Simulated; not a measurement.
# Cl on Cu(100): change of the work function, part 2 of 4

How does Cl on the hollow site change the work function of Cu(100) as the layer fills?

Plane-wave DFT, PBE, built-in PAW (set soft_1); PAW set soft_1.

So far, work function, upper face (eV): step 2 (the clean slab) 4.57.

## (3) The covered slab, k-mesh 4×4×1, coverage 0.111 ML

System of this step: Cl/Cu(100). The cell holds 37 atoms: 36 Cu and 1 Cl. Its edges and angles: a = 7.658 Å, b = 7.658 Å, c = 25.013 Å, α = 90.0°, β = 90.0°, γ = 90.0°. Vacuum lies along c.

The clean slab as it ended is repeated in the plane and the adsorbate is set on one face; the cell's size fixes the coverage, and the k-mesh shrinks with it to keep the sampling density about even. Adsorbate and upper layers relax, since the dipole depends on the height.

File input.yaml:

```yaml
crystal:
  lattice:
    - [7.6579664403, 0.0, 0.0]
    - [0.0, 7.6579664403, 0.0]
    - [0.0, 0.0, 25.0128595427]
  atoms:
    - { symbol: Cu, position: [0.1666666667, 0.1666666667, 0.3598149178] }
    - { symbol: Cu, position: [0.0, 0.0, 0.4319777985] }
    - { symbol: Cu, position: [0.1666666667, 0.1666666667, 0.5053545375] }
    - { symbol: Cu, position: [0.0, 0.0, 0.5763300383] }
    - { symbol: Cu, position: [0.1666666667, 0.5, 0.3598149178] }
    - { symbol: Cu, position: [0.0, 0.3333333333, 0.4319777985] }
    - { symbol: Cu, position: [0.1666666667, 0.5, 0.5053545375] }
    - { symbol: Cu, position: [0.0, 0.3333333333, 0.5763300383] }
    - { symbol: Cu, position: [0.1666666667, 0.8333333333, 0.3598149178] }
    - { symbol: Cu, position: [0.0, 0.6666666667, 0.4319777985] }
    - { symbol: Cu, position: [0.1666666667, 0.8333333333, 0.5053545375] }
    - { symbol: Cu, position: [0.0, 0.6666666667, 0.5763300383] }
    - { symbol: Cu, position: [0.5, 0.1666666667, 0.3598149178] }
    - { symbol: Cu, position: [0.3333333333, 0.0, 0.4319777985] }
    - { symbol: Cu, position: [0.5, 0.1666666667, 0.5053545375] }
    - { symbol: Cu, position: [0.3333333333, 0.0, 0.5763300383] }
    - { symbol: Cu, position: [0.5, 0.5, 0.3598149178] }
    - { symbol: Cu, position: [0.3333333333, 0.3333333333, 0.4319777985] }
    - { symbol: Cu, position: [0.5, 0.5, 0.5053545375] }
    - { symbol: Cu, position: [0.3333333333, 0.3333333333, 0.5763300383] }
    - { symbol: Cu, position: [0.5, 0.8333333333, 0.3598149178] }
    - { symbol: Cu, position: [0.3333333333, 0.6666666667, 0.4319777985] }
    - { symbol: Cu, position: [0.5, 0.8333333333, 0.5053545375] }
    - { symbol: Cu, position: [0.3333333333, 0.6666666667, 0.5763300383] }
    - { symbol: Cu, position: [0.8333333333, 0.1666666667, 0.3598149178] }
    - { symbol: Cu, position: [0.6666666667, 0.0, 0.4319777985] }
    - { symbol: Cu, position: [0.8333333333, 0.1666666667, 0.5053545375] }
    - { symbol: Cu, position: [0.6666666667, 0.0, 0.5763300383] }
    - { symbol: Cu, position: [0.8333333333, 0.5, 0.3598149178] }
    - { symbol: Cu, position: [0.6666666667, 0.3333333333, 0.4319777985] }
    - { symbol: Cu, position: [0.8333333333, 0.5, 0.5053545375] }
    - { symbol: Cu, position: [0.6666666667, 0.3333333333, 0.5763300383] }
    - { symbol: Cu, position: [0.8333333333, 0.8333333333, 0.3598149178] }
    - { symbol: Cu, position: [0.6666666667, 0.6666666667, 0.4319777985] }
    - { symbol: Cu, position: [0.8333333333, 0.8333333333, 0.5053545375] }
    - { symbol: Cu, position: [0.6666666667, 0.6666666667, 0.5763300383] }
    - { symbol: Cl, position: [0.1666666667, 0.1666666667, 0.6401850822] }
kpoints:
  mp_grid: { grid: [4, 4, 1] }
hamiltonian:
  xc: pbe
  pseudopotentials: { kind: paw, paw: { folder: soft_1 } }
scf:
  occupations: { method: fermi_dirac, width: 0.1 }
  convergence: { dr2_threshold: 1.0e-08 }
efield:
  axis: 3
  dipole_correction: true
  ramp_position: 0.97
  ramp_width: 0.06
relax:
  f_tol: 0.02
  max_steps: 60
  constraints:
    - { sites: [0, 1, 4, 5, 8, 9, 12, 13, 16, 17, 20, 21, 24, 25, 28, 29, 32, 33] }
output:
  write_potential: true
  write_density: true
  volumetric_format: npy
```

The run is started by

```
dft run input.yaml --threads 4 --pin off --max-ram 16384MiB --backend cpu --events-out ev --progress --plain --runs-dir out
```

Numbers of over 12 decimals in the logs are rounded to 6 here.

Log:

```text
[...]
Crystal: 37 atoms, lattice volume = 1466.865 Å³
Basis set: ecut = 420 eV, 28639 PW (Γ), exchange–correlation on 108×108×360 points (8 copies of the dense FFT grid, shifted against one another)
Bands: 415, of which v1, the nominal top of the filled ones, is band 346 counted from 1 (345 counted from 0)
Symmetry: 8 space group operations
[...]
k-points: 6 of 16
[...]
SCF iter   1: F=—  HF=-239605.507093 eV  |F-HF|=—  |Δ(HF+E_count)|=         —  Δρ=1.33e-1  dr2=1.58e2  ethr=3.10e-3  p=-0.000 e·Å  D=-7.93e-6 V/Å  ΔV_dip=0.00 eV  dr2_dipole=1.97e-2  V_vac-E_F(+/−)=4.36/4.36 eV  ⟨swp⟩=8.7  Hψ=11566  notcnv=0  defer=172
[...]
SCF iter  16: F=-239577.127946 eV  HF=-239577.127946 eV  |F-HF|=1.25e-7  |Δ(HF+E_count)|=   2.90e-7  Δρ=7.06e-7  dr2=4.64e-9  ethr=1.45e-12  p=-0.017 e·Å  D=-2.05e-3 V/Å  ΔV_dip=0.05 eV  dr2_dipole=1.25e-11  V_vac-E_F(+/−)=4.61/4.56 eV  ⟨swp⟩=8.2  Hψ=14431  notcnv=0
SCF 1 converged in 16 iterations: F = -239577.127946 eV  dr2 = 4.64e-9
[...]
relax step   1: F+E_penalty+E_count = -239577.12794648 eV  Δ(F+E_penalty+E_count) = +0.000e0 eV  max|allowed force component| = 6.445e-1 eV/Å  Δτ_max = 0.0000 Å  (16 SCF iters, accepted)
[...]
SCF iter  10: F=-239577.177911 eV  HF=-239577.177911 eV  |F-HF|=1.29e-7  |Δ(HF+E_count)|=   1.38e-7  Δρ=6.26e-7  dr2=3.73e-9  ethr=1.45e-12  p=-0.029 e·Å  D=-3.54e-3 V/Å  ΔV_dip=0.09 eV  dr2_dipole=3.63e-11  V_vac-E_F(+/−)=4.64/4.56 eV  ⟨swp⟩=9.2  Hψ=15745  notcnv=0
SCF 2 converged in 10 iterations: F = -239577.177911 eV  dr2 = 3.73e-9
[...]
relax step   2: F+E_penalty+E_count = -239577.17791129 eV  Δ(F+E_penalty+E_count) = -4.996e-2 eV  max|allowed force component| = 4.032e-1 eV/Å  Δτ_max = 0.0434 Å  (10 SCF iters, accepted)
SCF iter   1: F=—  HF=-239577.224877 eV  |F-HF|=—  |Δ(HF+E_count)|=         —  Δρ=1.87e-3  dr2=4.10e-2  ethr=6.84e-5  p=-0.029 e·Å  D=-3.53e-3 V/Å  ΔV_dip=0.09 eV  dr2_dipole=3.92e-3  V_vac-E_F(+/−)=4.65/4.56 eV  ⟨swp⟩=5.3  Hψ=6368  notcnv=0  defer=277
[...]
SCF iter  11: F=-239577.216108 eV  HF=-239577.216108 eV  |F-HF|=1.11e-7  |Δ(HF+E_count)|=   2.12e-7  Δρ=6.39e-7  dr2=3.74e-9  ethr=1.45e-12  p=-0.052 e·Å  D=-6.42e-3 V/Å  ΔV_dip=0.16 eV  dr2_dipole=2.14e-10  V_vac-E_F(+/−)=4.71/4.55 eV  ⟨swp⟩=8.5  Hψ=14656  notcnv=0
SCF 3 converged in 11 iterations: F = -239577.216108 eV  dr2 = 3.74e-9
relax step   3: F+E_penalty+E_count = -239577.21610814 eV  Δ(F+E_penalty+E_count) = -3.820e-2 eV  max|allowed force component| = 2.086e-2 eV/Å  Δτ_max = 0.0742 Å  (11 SCF iters, accepted)
SCF iter   1: F=—  HF=-239577.215904 eV  |F-HF|=—  |Δ(HF+E_count)|=         —  Δρ=3.48e-4  dr2=8.63e-4  ethr=1.50e-6  p=-0.052 e·Å  D=-6.42e-3 V/Å  ΔV_dip=0.16 eV  dr2_dipole=9.02e-6  V_vac-E_F(+/−)=4.71/4.55 eV  ⟨swp⟩=3.8  Hψ=6602  notcnv=0  defer=270
[...]
SCF iter   9: F=-239577.216513 eV  HF=-239577.216513 eV  |F-HF|=6.76e-8  |Δ(HF+E_count)|=   6.20e-9  Δρ=8.44e-7  dr2=7.78e-9  ethr=1.45e-12  p=-0.053 e·Å  D=-6.49e-3 V/Å  ΔV_dip=0.16 eV  dr2_dipole=9.45e-11  V_vac-E_F(+/−)=4.72/4.55 eV  ⟨swp⟩=6.8  Hψ=16143  notcnv=0
SCF 4 converged in 9 iterations: F = -239577.216513 eV  dr2 = 7.78e-9
relax step   4: F+E_penalty+E_count = -239577.21651328 eV  Δ(F+E_penalty+E_count) = -4.051e-4 eV  max|allowed force component| = 5.995e-3 eV/Å  Δτ_max = 0.0081 Å  (9 SCF iters, accepted)
NSCF: frozen V_eff on 6 k-points
the search or the solves at the SCF's close seem to have found levels that the self-consistency loop had missed (the run counts 4). By its estimate they hold under 1e-12 electrons; where the run keeps them, the occupations were computed again with them
[...]
SCF converged after 9 iterations
Free energy (F): -239577.216513 eV
[...]
Internal energy: -239576.803094 eV  (E = F + TS)
E sigma→0 (E₀):  -239577.009804 eV
Entropy (-TS):   -0.413419 eV (-11.173 meV/atom)
Fermi energy:    1.637217 eV
Dipole field:    D = -0.006486 V/Å  (p = -0.052574 e·Å, saw-weighted, corrected)
Work function:   Φ+ = 4.7156 eV   Φ− = 4.5534 eV
[...]
--- Forces (eV/Å), atoms counted from 1 ---
  atom   1  Cu    -0.00000000     0.00000000     0.11495961
  atom   2  Cu    -0.01739170    -0.01739170    -0.14710695
  atom   3  Cu     0.00000000     0.00000000    -0.00129174
  atom   4  Cu     0.00092855     0.00092855    -0.00550604
  atom   5  Cu     0.00000000     0.00348153     0.11985949
  atom   6  Cu    -0.01739170     0.01739170    -0.14710695
  atom   7  Cu     0.00000000    -0.00005483     0.00037933
  atom   8  Cu     0.00092855    -0.00092855    -0.00550604
  atom   9  Cu     0.00000000    -0.00348153     0.11985949
  atom  10  Cu     0.02417835     0.00000000    -0.12138310
  atom  11  Cu     0.00000000     0.00005483     0.00037933
  atom  12  Cu     0.00084939     0.00000000     0.00055572
  atom  13  Cu     0.00348153     0.00000000     0.11985949
  atom  14  Cu     0.01739170    -0.01739170    -0.14710695
  atom  15  Cu    -0.00005483     0.00000000     0.00037933
  atom  16  Cu    -0.00092855     0.00092855    -0.00550604
  atom  17  Cu    -0.00760685    -0.00760685     0.11794405
  atom  18  Cu     0.01739170     0.01739170    -0.14710695
  atom  19  Cu    -0.00216615    -0.00216615     0.00077655
  atom  20  Cu    -0.00092855    -0.00092855    -0.00550604
  atom  21  Cu    -0.00760685     0.00760685     0.11794405
  atom  22  Cu    -0.02417835     0.00000000    -0.12138310
  atom  23  Cu    -0.00216615     0.00216615     0.00077655
  atom  24  Cu    -0.00084939     0.00000000     0.00055572
  atom  25  Cu    -0.00348153     0.00000000     0.11985949
  atom  26  Cu     0.00000000     0.02417835    -0.12138310
  atom  27  Cu     0.00005483     0.00000000     0.00037933
  atom  28  Cu     0.00000000     0.00084939     0.00055572
  atom  29  Cu     0.00760685    -0.00760685     0.11794405
  atom  30  Cu     0.00000000    -0.02417835    -0.12138310
  atom  31  Cu     0.00216615    -0.00216615     0.00077655
  atom  32  Cu     0.00000000    -0.00084939     0.00055572
  atom  33  Cu     0.00760685     0.00760685     0.11794405
  atom  34  Cu    -0.00000000     0.00000000     0.01655678
  atom  35  Cu     0.00216615     0.00216615     0.00077655
  atom  36  Cu    -0.00000000     0.00000000     0.00164606
  atom  37  Cl     0.00000000     0.00000000     0.00599487
  max |Σ_I F_I| component: 5.82e-5 eV/Å
--- Band table (eV; the first three rows and the last of 6) ---
  k-point 0: bands = [... 342 lower, 0.5974, 1.1898, 1.2068, 1.3470, 1.3470, 1.6856, 1.7971, 1.9489, ... 65 higher]
  k-point 1: bands = [... 342 lower, 1.0801, 1.2167, 1.4629, 1.4662, 1.5017, 1.6396, 1.7160, 2.2436, ... 65 higher]
  k-point 2: bands = [... 342 lower, 1.3116, 1.3535, 1.6204, 1.7067, 2.0213, 2.0745, 2.0783, 2.2494, ... 65 higher]
  k-point 5: bands = [... 342 lower, 1.8969, 1.8978, 1.9073, 1.9073, 1.9137, 1.9565, 2.5472, 2.6103, ... 65 higher]
--- Relaxed structure (4 steps of the walk, 4 accepted, 0 SCFs on fresh bases) ---
  F+E_penalty+E_count = -239577.21651328 eV   max|allowed force component| = 5.995e-3 eV/Å
  atoms:
    - { symbol: Cu, position: [0.166667, 0.166667, 0.3598149178] }
    - { symbol: Cu, position: [1.6666659794015235e-11, 1.6666659794015235e-11, 0.4319777985] }
    - { symbol: Cu, position: [0.166667, 0.166667, 0.504411] }
    - { symbol: Cu, position: [-0.00372601, -0.00372601, 0.578323] }
    - { symbol: Cu, position: [0.166667, 0.500000, 0.3598149178] }
    - { symbol: Cu, position: [1.6666659794015235e-11, 0.333333, 0.4319777985] }
    - { symbol: Cu, position: [0.166667, 0.498050, 0.505464] }
    - { symbol: Cu, position: [-0.00372601, 0.337059, 0.578323] }
    - { symbol: Cu, position: [0.166667, 0.833333, 0.3598149178] }
    - { symbol: Cu, position: [1.6666659794015235e-11, 0.666667, 0.4319777985] }
    - { symbol: Cu, position: [0.166667, 0.835284, 0.505464] }
    - { symbol: Cu, position: [0.000436727, 0.666667, 0.575590] }
    - { symbol: Cu, position: [0.500000, 0.166667, 0.3598149178] }
    - { symbol: Cu, position: [0.333333, 1.6666659794015235e-11, 0.4319777985] }
    - { symbol: Cu, position: [0.498050, 0.166667, 0.505464] }
    - { symbol: Cu, position: [0.337059, -0.00372601, 0.578323] }
    - { symbol: Cu, position: [0.500000, 0.500000, 0.3598149178] }
    - { symbol: Cu, position: [0.333333, 0.333333, 0.4319777985] }
    - { symbol: Cu, position: [0.498638, 0.498638, 0.505655] }
    - { symbol: Cu, position: [0.337059, 0.337059, 0.578323] }
    - { symbol: Cu, position: [0.500000, 0.833333, 0.3598149178] }
    - { symbol: Cu, position: [0.333333, 0.666667, 0.4319777985] }
    - { symbol: Cu, position: [0.498638, 0.834695, 0.505655] }
    - { symbol: Cu, position: [0.332897, 0.666667, 0.575590] }
    - { symbol: Cu, position: [0.833333, 0.166667, 0.3598149178] }
    - { symbol: Cu, position: [0.666667, 1.6666659794015235e-11, 0.4319777985] }
    - { symbol: Cu, position: [0.835284, 0.166667, 0.505464] }
    - { symbol: Cu, position: [0.666667, 0.000436727, 0.575590] }
    - { symbol: Cu, position: [0.833333, 0.500000, 0.3598149178] }
    - { symbol: Cu, position: [0.666667, 0.333333, 0.4319777985] }
    - { symbol: Cu, position: [0.834695, 0.498638, 0.505655] }
    - { symbol: Cu, position: [0.666667, 0.332897, 0.575590] }
    - { symbol: Cu, position: [0.833333, 0.833333, 0.3598149178] }
    - { symbol: Cu, position: [0.666667, 0.666667, 0.4319777985] }
    - { symbol: Cu, position: [0.834695, 0.834695, 0.505655] }
    - { symbol: Cu, position: [0.666667, 0.666667, 0.576218] }
    - { symbol: Cl, position: [0.166667, 0.166667, 0.644994] }
```

It took 13 min on 4 threads of Arm Neoverse V1, shared host; peak memory 11 GiB; 53 min of CPU time.

This run has no spin polarisation although its electron count is odd.

Step by step:

| step | energy less that of the first step (eV) | largest force component (eV/Å) |
| --- | --- | --- |
| 1 | 0.0000 | 0.6445 |
| 2 | -0.0500 | 0.4032 |
| 3 | -0.0882 | 0.0209 |
| 4 | -0.0886 | 0.0060 |

Forces are held to the 8 operations that the run works with; a distortion that breaks them can't arise in this run.

The atoms that moved most (Å):

| atom | dx | dy | dz | length |
| --- | --- | --- | --- | --- |
| Cl37 | 0.000 | 0.000 | 0.120 | 0.120 |
| Cu4 | -0.029 | -0.029 | 0.050 | 0.064 |
| Cu16 | 0.029 | -0.029 | 0.050 | 0.064 |
| Cu8 | -0.029 | 0.029 | 0.050 | 0.064 |
| Cu20 | 0.029 | 0.029 | 0.050 | 0.064 |
| Cu3 | 0.000 | 0.000 | -0.024 | 0.024 |
| Cu28 | 0.000 | 0.003 | -0.019 | 0.019 |
| Cu12 | 0.003 | 0.000 | -0.019 | 0.019 |

Final coordinates:

```cif
data_structure
_symmetry_space_group_name_H-M 'P 1'
_symmetry_Int_Tables_number 1
_cell_length_a 7.6580
_cell_length_b 7.6580
_cell_length_c 25.0129
_cell_angle_alpha 90.000
_cell_angle_beta 90.000
_cell_angle_gamma 90.000
_cell_volume 1466.87
loop_
_atom_site_label
_atom_site_type_symbol
_atom_site_fract_x
_atom_site_fract_y
_atom_site_fract_z
_atom_site_occupancy
Cu1 Cu 0.16667 0.16667 0.35981 1
Cu2 Cu 0.00000 0.00000 0.43198 1
Cu3 Cu 0.16667 0.16667 0.50441 1
Cu4 Cu 0.99627 0.99627 0.57832 1
Cu5 Cu 0.16667 0.50000 0.35981 1
Cu6 Cu 0.00000 0.33333 0.43198 1
Cu7 Cu 0.16667 0.49805 0.50546 1
Cu8 Cu 0.99627 0.33706 0.57832 1
Cu9 Cu 0.16667 0.83333 0.35981 1
Cu10 Cu 0.00000 0.66667 0.43198 1
Cu11 Cu 0.16667 0.83528 0.50546 1
Cu12 Cu 0.00044 0.66667 0.57559 1
Cu13 Cu 0.50000 0.16667 0.35981 1
Cu14 Cu 0.33333 0.00000 0.43198 1
Cu15 Cu 0.49805 0.16667 0.50546 1
Cu16 Cu 0.33706 0.99627 0.57832 1
Cu17 Cu 0.50000 0.50000 0.35981 1
Cu18 Cu 0.33333 0.33333 0.43198 1
Cu19 Cu 0.49864 0.49864 0.50565 1
Cu20 Cu 0.33706 0.33706 0.57832 1
Cu21 Cu 0.50000 0.83333 0.35981 1
Cu22 Cu 0.33333 0.66667 0.43198 1
Cu23 Cu 0.49864 0.83469 0.50565 1
Cu24 Cu 0.33290 0.66667 0.57559 1
Cu25 Cu 0.83333 0.16667 0.35981 1
Cu26 Cu 0.66667 0.00000 0.43198 1
Cu27 Cu 0.83528 0.16667 0.50546 1
Cu28 Cu 0.66667 0.00044 0.57559 1
Cu29 Cu 0.83333 0.50000 0.35981 1
Cu30 Cu 0.66667 0.33333 0.43198 1
Cu31 Cu 0.83469 0.49864 0.50565 1
Cu32 Cu 0.66667 0.33290 0.57559 1
Cu33 Cu 0.83333 0.83333 0.35981 1
Cu34 Cu 0.66667 0.66667 0.43198 1
Cu35 Cu 0.83469 0.83469 0.50565 1
Cu36 Cu 0.66667 0.66667 0.57622 1
Cl37 Cl 0.16667 0.16667 0.64499 1
```

Numbers from this step:

| Item | Value |
| --- | --- |
| energy at zero smearing | -239577.0098 eV |
| work function, upper face | 4.716 eV |
| work function, lower face | 4.553 eV |
| dipole along the normal | -0.05257 e·Å |
| step between the vacuum levels | 0.1622 eV |

Running mean over 1.805 Å of the planar mean; the ramp of the sawtooth is left out. Table of electron's electrostatic potential energy less the Fermi level by z:

z (Å), electron's electrostatic potential energy less the Fermi level (eV) and a bar from the least value:
```
        4       4.55 ##############################
        5       4.55 ##############################
        6       4.52 ##############################
        7       4.08 #############################
        8      -1.80 #################
        9      -9.23 #
       10      -9.65 
       11      -9.65 
       12      -9.44 #
       13      -9.80 
       14      -9.71 
       15      -6.93 ######
       16       1.81 ########################
       17       3.85 ############################
       18       4.66 ##############################
       19       4.71 ##############################
       20       4.72 ##############################
       21       4.72 ##############################
```

The relaxation took 4 steps and lowered the energy by 0.089 eV; the largest force on the free atoms ends at 0.0060 eV/Å.

The covered face has 4.72 eV, +0.15 eV against the clean one; the bare back face has moved by -0.03 eV, a measure of how thin the slab is.

(Continued in part 3 of 4.)

[Logs are printed without paths, hosts, clocks, repeated set-up lines and the standing remarks that a program may print on its own settings, such as how far it seeks lower states.]

[Hosts, paths, dates, database ids (printed as entryN), source tags and the programs' standing remarks are cut or masked in the printed files.]

[Maps of the electrostatic potential energy from the program leave out the sawtooth potential of an applied field or a dipole correction, so their vacuum need not be flat; planar profiles and work functions include it.]
